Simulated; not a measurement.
Planning a run of the program on MgCdTe2 (zincblende [001] superlattice). The input:

```yaml
crystal:
  lattice:
    - [4.5770189475, 0.0, 0.0]
    - [0.0, 4.5772237535, 0.0]
    - [0.0, 0.0, 25.7900084261]
  atoms:
    - { symbol: Cd, position: [0.0, 0.0, 0.0291789066] }
    - { symbol: Te, position: [0.5, 0.0, 0.0922688124] }
    - { symbol: Cd, position: [0.5, 0.5, 0.1553271756] }
    - { symbol: Te, position: [0.0, 0.5, 0.2184134047] }
    - { symbol: Cd, position: [0.0, 0.0, 0.2814945342] }
    - { symbol: Te, position: [0.5, 0.0, 0.3445560819] }
    - { symbol: Cd, position: [0.5, 0.5, 0.4076391815] }
    - { symbol: Te, position: [0.0, 0.5, 0.4709479902] }
    - { symbol: Mg, position: [0.0, 0.0, 0.5325571501] }
    - { symbol: Te, position: [0.5, 0.0, 0.594484446] }
    - { symbol: Mg, position: [0.5, 0.5, 0.656448558] }
    - { symbol: Te, position: [0.0, 0.5, 0.7184070257] }
    - { symbol: Mg, position: [0.0, 0.0, 0.7803615306] }
    - { symbol: Te, position: [0.5, 0.0, 0.8423309842] }
    - { symbol: Mg, position: [0.5, 0.5, 0.9042559268] }
    - { symbol: Te, position: [0.0, 0.5, 0.9658723321] }
kpoints:
  mp_grid: { grid: [6, 6, 2] }
hamiltonian:
  xc: pbesol
  pseudopotentials: { kind: paw, paw: { folder: soft_1 }, xc_functional: pbe }
scf:
  occupations: { method: fixed }
  n_extra_bands: 9
output:
  eigenvalues: true
  band_densities: [{ e_range: [-0.08, 0] }, { e_range: [1.16, 1.29] }]
  volumetric_format: npy
```

```sh
dft run input.yaml --threads 4 --pin off --max-ram 17510MiB --backend cpu --events-out ev --progress --plain --runs-dir out
```

Question: Estimate wall time and host memory on 4 threads of Arm Neoverse V1, shared host.

It took 3.4 min; on shared hardware allow 1.7 min to 6.7 min. Peak host memory was 3.1 GiB. The sizes that set the cost: 10599 plane waves a state, 32 irreducible k points and 10 SCF cycles.

[Paths, hosts, dates, memory and timing lines, banners, echoed tables and standing remarks are left out of the program output.]

[Logs are printed without paths, hosts, clocks, repeated set-up lines and the standing remarks that a program may print on its own settings, such as how far it seeks lower states.]

[Runs of the session that timed out or met a known fault of the program may be left out.]

[Cells called generated may have been cut or substituted from an entry of the Crystallography Open Database or the Materials Project.]

[Hosts, paths, dates, database ids (printed as entryN), source tags and the programs' standing remarks are cut or masked in the printed files.]
